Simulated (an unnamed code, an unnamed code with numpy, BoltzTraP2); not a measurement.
**What limits the mobility in Ba2SeS (invented, CuAu-ordered zincblende type)**

Estimate the carrier mobilities of Ba2SeS (invented, CuAu-ordered zincblende type) from masses, dielectric constants, phonons and deformation potentials. The cell was relaxed beforehand at this level; its volume lies 10.6 % under that of the starting entry.

Program: the unnamed code. Level of theory: DFT PBE, scalar-relativistic, plane waves, PAW. Results are calculated unless marked as measured.

This is a report of a sequence of runs, with most program output left out.

## (1) The starting structure

It takes space group P-4m2 (No. 115, tetragonal). The conventional cell has a = 5.076 Å, b = 5.076 Å, c = 7.164 Å, α = 90.00°, β = 90.00°, γ = 90.00°. Nearest to S lie 4 Ba at 3.06 Å. Se has 4 Ba at 3.16 Å nearest. Nearest to Ba lie 2 S at 3.06 Å and 2 Se at 3.16 Å. Farther neighbours and most contacts between anions are not listed.

Coordinates:

```cif
data_structure
_symmetry_space_group_name_H-M 'P 1'
_symmetry_Int_Tables_number 1
_cell_length_a 5.0760
_cell_length_b 5.0760
_cell_length_c 7.1643
_cell_angle_alpha 90.000
_cell_angle_beta 90.000
_cell_angle_gamma 90.000
_cell_volume 184.59
loop_
_atom_site_label
_atom_site_type_symbol
_atom_site_fract_x
_atom_site_fract_y
_atom_site_fract_z
_atom_site_occupancy
S1 S 0.00000 0.00000 0.00000 1
Se2 Se 0.50000 0.50000 0.50000 1
Ba3 Ba 0.00000 0.50000 0.23808 1
Ba4 Ba 0.50000 0.00000 0.76192 1
```

## (2) Tighter thresholds

The runs that follow take small differences, which need a base closer to rest than an ordinary relaxation gives.

Input file input.yaml:

```yaml
crystal:
  lattice:
    - [5.0759515269, 0.0, 0.0]
    - [0.0, 5.0759515269, 0.0]
    - [0.0, 0.0, 7.1643494294]
  atoms:
    - { symbol: S, position: [0.0, 0.0, 0.0] }
    - { symbol: Se, position: [0.5, 0.5, 0.5] }
    - { symbol: Ba, position: [0.0, 0.5, 0.2380782305] }
    - { symbol: Ba, position: [0.5, 0.0, 0.7619217695] }
kpoints:
  mp_grid: { grid: [6, 6, 4] }
hamiltonian:
  xc: pbe
scf:
  occupations: { method: fixed }
output:
  forces: true
  stress: true
  eigenvalues: true
relax:
  adjacent_minimum: "off"
  f_tol: 0.001
  max_steps: 60
  cell: { stress_tol: 0.01 }
```

Run with:

```sh
$ dft run input.yaml --threads 2 --pin off --max-ram 5120MiB --backend cpu --events-out ev --progress --plain --runs-dir out
```

Elapsed: 19 s, on 2 threads of Intel Xeon Platinum 8375C at 2.90GHz (Ice Lake), shared host; peak memory 0.54 GiB.

Little changed from the start: no atom moved by 0.005 Å and no cell edge by 0.1 %.

Numbers from this step:

* free energy: -18277.6845 eV
* pressure: -9.49e-4 GPa
* energy per atom: -4569.4211 eV
* volume per atom: 46.17 Å³
* VBM k: -0.5, -0.5, -0.5
* CBM k: 0, 0, 0
* gap on the ground-state mesh: 2.556 eV
* direct gap on the ground-state mesh: 2.570 eV

## (3) Curvature at the band edges

Central differences along 13 directions give the curvature at each extremum. Two step lengths are used, which the caption names.

Input file input.yaml:

```yaml
crystal:
  lattice:
    - [5.0764506857, 0.0, 0.0]
    - [0.0, 5.0764506857, 0.0]
    - [0.0, 0.0, 7.1660513014]
  atoms:
    - { symbol: S, position: [0.0, 0.0, 0.0] }
    - { symbol: Se, position: [0.5, 0.5, 0.5] }
    - { symbol: Ba, position: [0.0, 0.5, 0.2381051615] }
    - { symbol: Ba, position: [0.5, 0.0, 0.7618948385] }
kpoints:
  mp_grid: { grid: [6, 6, 4] }
hamiltonian:
  xc: pbe
scf:
  occupations: { method: gaussian, width: 0.01 }
  n_extra_bands: 10
output:
  eigenvalues: true
  eigenstates:
    kpoints:
      - [0.0, 0.0, 0.0]
      - [0.006463538, 0.0, 0.0]
      - [0.0, 0.006463538, 0.0]
      - [0.0, 0.0, 0.0091241]
      - [0.004570411, 0.004570411, 0.0]
      - [0.004570411, -0.004570411, 0.0]
      - [0.004570411, 0.0, 0.006451713]
      - [0.004570411, 0.0, -0.006451713]
      [... 257 more points cut here ...]
checkpoint:
  read: start.run
  write: ck
  compress: false
  write_wavefunctions: false
  write_every: 100000
```

The job ended after 42 s (2 threads; peak memory 0.98 GiB; 83 s of CPU time).

Numbers from this step:

```
free energy                     : -18277.6847 eV
energy per atom                 : -4569.4212 eV
gap                             : 2.556 eV
least direct gap at the extrema : 2.570 eV
```

Principal masses from central differences at 0.008 and 0.03 1/Å; none where several bands meet, where no mass tensor could be fitted or where the gap at the point is too small for a parabola. Band extrema:

| band | point | k1 | k2 | k3 | valleys in the zone | degeneracy | E - E_VBM (eV) | direct gap there (eV) | m1 (m_e) | m2 (m_e) | m3 (m_e) | DOS mass of one valley (m_e) | conductivity mass (m_e) | non-parabolicity (1/eV) |
| --- | --- | --- | --- | --- | --- | --- | --- | --- | --- | --- | --- | --- | --- | --- |
| conduction | Γ | 0 | 0 | 0 | 1 | 1 | 2.556 | 2.57 | 0.373 | 0.389 | 0.389 | 0.384 | 0.384 | - |
| conduction | A | -0.5 | -0.5 | -0.5 | 1 | 1 | 3.221 | 3.221 | 1.23 | 1.23 | 9.6 | 2.45 | 1.74 | - |
| conduction | Γ-M 0.79 | 0.3944 | 0.3944 | 0 | 4 | 1 | 3.241 | 3.277 | 1.68 | 4.79 | 8.02 | 4.01 | 3.23 | - |
| valence | A | -0.5 | -0.5 | -0.5 | 1 | 1 | 0 | 3.221 | 1.38 | 1.38 | 26.2 | 3.69 | 2.02 | - |
| valence | Γ | 0 | 0 | 0 | 1 | 2 | -0.014 | 2.57 | - | - | - | - | - | - |

The refined gap is 2.556 eV, within a few meV of the value on the ground-state mesh. Spin–orbit coupling is left out, and with these heavy atoms it can move the edges and change the masses.

## (4) Deformation potentials

Levels of different cells share no zero. Differences between bands need none; single edges are taken against the potential at the nuclei and a deep semicore band.

This step: DFT PBE, scalar-relativistic, plane waves, PAW (unnamed code with numpy post-processing).

This step gave:

- modulus for uniform scaling (Voigt): 25.6 GPa
- conduction volume potential: -1.525 eV, from the deepest semicore band
- valence volume potential: -0.292 eV, from the deepest semicore band
- longitudinal constants: 33.1, 33.1, 27.4 GPa, along x, y and z of the run's Cartesian frame, ions relaxed
- bulk modulus: 25.6 GPa
- volume deformation potential of the gap: -1.234 eV, dE_gap/dlnV
- pressure coefficient of the gap: 48.3 meV/GPa

Central differences at +-0.005; hydro per unit volume strain; mean over a degenerate set; potential at the nuclei: smooth potential under a Gaussian of 0.2 Å, mean over atoms; neither reference gives absolute potentials; axial rows are left out, since a level close to the edge can cross it under strain. Deformation, by row:

| strain | band | point | kx (Å⁻¹) | ky (Å⁻¹) | kz (Å⁻¹) | dE/d(strain), from the electrostatic potential at the nuclei (eV) | the same from the deepest semicore band (eV) | lowest branch less the mean (eV) | highest branch less the mean (eV) |
| --- | --- | --- | --- | --- | --- | --- | --- | --- | --- |
| hydro | conduction | Γ | 0 | 0 | 0 | 0.373 | -1.525 | - | - |
| hydro | conduction | A | -0.619 | -0.619 | -0.438 | 1.454 | -0.445 | - | - |
| hydro | conduction | Γ-M 0.79 | -0.488 | -0.488 | 0 | 1.44 | -0.459 | - | - |
| hydro | valence | A | -0.619 | -0.619 | -0.438 | 1.607 | -0.292 | - | - |

One per cent more volume, by uniform scaling, moves the gap of 2.56 eV by -12 meV.

## (5) Zone-centre phonons and dielectric response

The response to fields and displacements at Γ gives ε∞, the Born charges and the optical modes.

This step: DFT PBE, scalar-relativistic, plane waves, PAW (unnamed code).

input.yaml, the sections that differ from step 3:

```yaml
scf:
  occupations: { method: fixed }
output:
  eigenvalues: true
phonons:
  method: dfpt
  dielectric: true
  rigid_motions: translations
# crystal, kpoints, hamiltonian: as in step 3
# checkpoint: removed
```

It took 2.6 min on 2 threads; peak memory 2 GiB; 5.1 min of CPU time.

This step gave:

```yaml
free_energy: -18277.6845 eV
energy_per_atom: -4569.4211 eV
point_group: -42m
```

ε∞:

```
3.72 0.00 0.00
0.00 3.72 0.00
0.00 0.00 3.73
```

ε₀ (ions relaxed, fixed cell):

```
6.70 0.00 0.00
0.00 6.70 0.00
0.00 0.00 6.70
```

Born charge (rows field, columns displacement) (e), principal values of the symmetric part by kind of site:

| atom | atoms with these values | low | middle | high | mean |
| --- | --- | --- | --- | --- | --- |
| S1 | 1 | -2.21 | -2.21 | -2.17 | -2.20 |
| Se2 | 1 | -2.14 | -2.08 | -2.08 | -2.10 |
| Ba3 | 2 | 2.09 | 2.15 | 2.20 | 2.15 |

In full for S1:

```
-2.21  0.00  0.00
 0.00 -2.21  0.00
 0.00  0.00 -2.17
```

Transverse modes. Infrared lines, with heights relative to the strongest:

| position (cm⁻¹) | label | IR intensity ((D/A)^2/amu), degenerate modes summed, relative |
| --- | --- | --- |
| 48 | E | 0.2 |
| 110 | A1 | 0.0 |
| 125 | E | 28 |
| 131 | B2 | 29 |
| 174 | E | 100 |
| 193 | B2 | 35 |

No LO-TO term; unit eigenvectors of the mass-weighted matrix. The modes at Γ (shares of kinetic energy by element, %):

| mode | frequency (cm⁻¹) | symmetry | S % | Se % | Ba % |
| --- | --- | --- | --- | --- | --- |
| 1 | 0.0 | - | 8 | 20 | 71 |
| 2 | 0.0 | - | 8 | 20 | 71 |
| 3 | 0.0 | - | 8 | 20 | 71 |
| 4 | 48.4 | E | 9 | 19 | 71 |
| 5 | 48.4 | E | 9 | 19 | 71 |
| 6 | 109.6 | A1 | 0 | 0 | 100 |
| 7 | 124.8 | E | 1 | 60 | 40 |
| 8 | 124.8 | E | 1 | 60 | 40 |
| 9 | 131.2 | B2 | 0 | 77 | 23 |
| 10 | 173.5 | E | 82 | 1 | 18 |
| 11 | 173.5 | E | 82 | 1 | 18 |
| 12 | 192.8 | B2 | 92 | 3 | 6 |

Displacements in mode 5 (48.4 cm⁻¹), the largest set to 1:
```
S1   0.04  0.93  0.00
Se2 -0.04 -0.85  0.00
Ba3 -0.03  1.00  0.00
Ba4  0.05 -0.73  0.00
```

Displacements in mode 6 (109.6 cm⁻¹), the largest set to 1:
```
S1   0.00  0.00  0.00
Se2  0.00  0.00  0.00
Ba3  0.00  0.00  1.00
Ba4  0.00  0.00 -1.00
```

The ions raise the dielectric constant from 3.72 to 6.70, as means over the axes. At Γ itself the modes leave out the LO-TO term; with it the longitudinal polar modes lie above their transverse partners.

## (6) Models fed with these numbers

The masses and dielectric data now enter closed formulas: Feynman's polaron for polar coupling, and, with the potentials and the stiffness, relaxation times for acoustic, polar and impurity scattering.

This step: DFT PBE, scalar-relativistic, plane waves, PAW (unnamed code with numpy post-processing).

Parabolic valleys; elastic rates added, polar scattering with in-scattering (Rode's ladder). Electrons at 300 K, model:

| n = N_ionised (cm^-3) | mobility (cm²/Vs) | \|S\| (uV/K) | conductivity (S/cm) | power factor (uW/cm K²) |
| --- | --- | --- | --- | --- |
| 1.00e15 | 63 | 953 | 0.0101 | 0.00917 |
| 1.00e16 | 62.1 | 756 | 0.0996 | 0.0569 |
| 1.00e17 | 58.4 | 564 | 0.936 | 0.298 |
| 1.00e18 | 50.2 | 380 | 8.05 | 1.16 |
| 1.00e19 | 44.7 | 200 | 71.7 | 2.85 |
| 1.00e20 | 43.6 | 66 | 699 | 3.02 |

Isotropic Froehlich model, one effective LO mode; binding, v, w, mass and radius near 0 K, while the mobility takes v and w at 300 K. Polarons, by row:

| carrier | Froehlich alpha | alpha hw (meV) | Feynman binding energy (meV) | v | w | model mass v²/w² (band masses) | radius (Å) | Hellwarth mobility at 300 K (cm²/Vs) |
| --- | --- | --- | --- | --- | --- | --- | --- | --- |
| electron | 1.69 | 44.1 | 45.3 | 3.15 | 2.72 | 1.35 | 37.6 | 42.6 |
| hole | 5.24 | 137 | 151 | 4.16 | 2.02 | 4.25 | 6.11 | 1.12 |

300 K, model. The mobility, electron, mobility by carriers:

| carriers (cm^-3) | mobility, electron, mobility (cm²/Vs) |
| --- | --- |
| 1.0e15 | 63 |
| 1.0e16 | 62.1 |
| 1.0e17 | 58.4 |
| 1.0e18 | 50.2 |
| 1.0e19 | 44.7 |
| 1.0e20 | 43.6 |

Models at n = N_ionised = 1e16 cm^-3; no intervalley or optical deformation scattering. The electron mobility by temperature; values in cm²/Vs:

| temperature (K) | Hellwarth polaron | acoustic | polar optical | impurity | total |
| --- | --- | --- | --- | --- | --- |
| 100 | 189 | 40800 | 696 | 4860 | 503 |
| 150 | 88.7 | 22200 | 210 | 7650 | 188 |
| 200 | 61.5 | 14400 | 114 | 10700 | 108 |
| 300 | 42.6 | 7850 | 63.7 | 17400 | 62.1 |
| 400 | 35 | 5100 | 48.5 | 24800 | 47.7 |
| 500 | 30.7 | 3650 | 41.3 | 32700 | 40.6 |
| 700 | 25.7 | 2200 | 33.8 | 50000 | 33.1 |

Models at n = N_ionised = 1e16 cm^-3; no intervalley or optical deformation scattering. The hole mobility, Hellwarth polaron by temperature:

| temperature (K) | hole mobility, Hellwarth polaron (cm²/Vs) |
| --- | --- |
| 100 | 4.33 |
| 150 | 1.98 |
| 200 | 1.43 |
| 300 | 1.12 |
| 400 | 1.03 |
| 500 | 0.977 |
| 700 | 0.917 |

Formulas: α = (e²/4πε₀ħ)(1/ε∞ − 1/ε₀)√(m/2ħω) with the density-of-states mass of one valley; Feynman's variational v and w at temperature (Ōsaka), with Hellwarth's mobility on the conductivity mass; acoustic rate ∝ D² kT g(E)/C; Brooks–Herring impurities; elastic rates added at each energy, and the polar term solved with its in-scattering on Rode's ladder of energies E ± ħω; hydrogenic level 13.6 eV · m/ε₀² on the conductivity mass. The relaxation-time rows were computed again from the same inputs, since a first pass had left out the in-scattering and read low.

The models took:

| Item | Value |
| --- | --- |
| masses from | DFT PBE, scalar-relativistic, plane waves, PAW  |
| coupling from | DFT PBE, scalar-relativistic, plane waves, PAW  |
| ε∞ | 3.723  |
| ε static | 6.703  |
| LO energy | 26.05 meV, effective (Hellwarth-Biaggio B) |
| longitudinal modulus | 31.2 GPa |
| potential reference | deepest semicore band  |
| electron DOS mass | 0.384 m_e, one valley and band |
| electron conductivity mass | 0.384 m_e |
| electron valleys or bands | 1  |
| electron deformation potential | 1.63 eV (0.5 at least) |
| hole DOS mass | 3.69 m_e, one valley and band |
| hole conductivity mass | 2.02 m_e |
| hole valleys or bands | 1  |

## (7) Results

| Item | Value |
| --- | --- |
| electron polaron | α = 1.69, binding 45.3 meV, Hellwarth mobility (polar modes) 42.6 cm²/Vs at 300 K |
| hole polaron | α = 5.24, binding 151 meV, Hellwarth mobility (polar modes) 1.12 cm²/Vs at 300 K |
| electron mobility, model, 300 K, 1e17 cm⁻³ | 58.4 cm²/Vs |

**Reading.** The relaxation-time mobilities include in-scattering, computed again from the inputs after a first pass without it. Both carriers couple with intermediate strength, and form large polarons of raised mass. No relaxation-time mobility is given for the hole: its polar coupling is too strong for a scattering picture. The continuum model cannot tell whether a carrier traps itself on a few atoms, as holes do in many halides and oxides. Two models stand side by side: the polaron model dresses the carrier and counts polar modes alone, while the relaxation-time model keeps the bare mass and adds acoustic and impurity scattering, so their mobilities need not agree. Hellwarth's formula also reads low where kT is well under the phonon energy, by about 3kT/2ħω. For electrons at 300 K and 1e16 cm⁻³ the polar optical scattering limits the model's mobility. The masses differ strongly by direction, which one averaged mobility hides. These are closed-form models on parabolic, isotropic bands, good for trends. They leave out intervalley, optical deformation and piezoelectric scattering, so where polar coupling is weak the mobilities can be several times too high, for holes up to ten times. Semilocal functionals usually give gaps that are too small, and light masses that are too light along with them. Spin–orbit coupling is left out, which can shift and split bands of the heavier elements. The structure was built on a prototype and is not known to exist; its stability against other structures was not tested.

[Launcher and loader lines and one remark on files are left out of these logs.]

[Logs are printed without paths, hosts, clocks, repeated set-up lines and the standing remarks that a program may print on its own settings, such as how far it seeks lower states.]

[Hosts, paths, dates, database ids (printed as entryN), source tags and the programs' standing remarks are cut or masked in the printed files.]
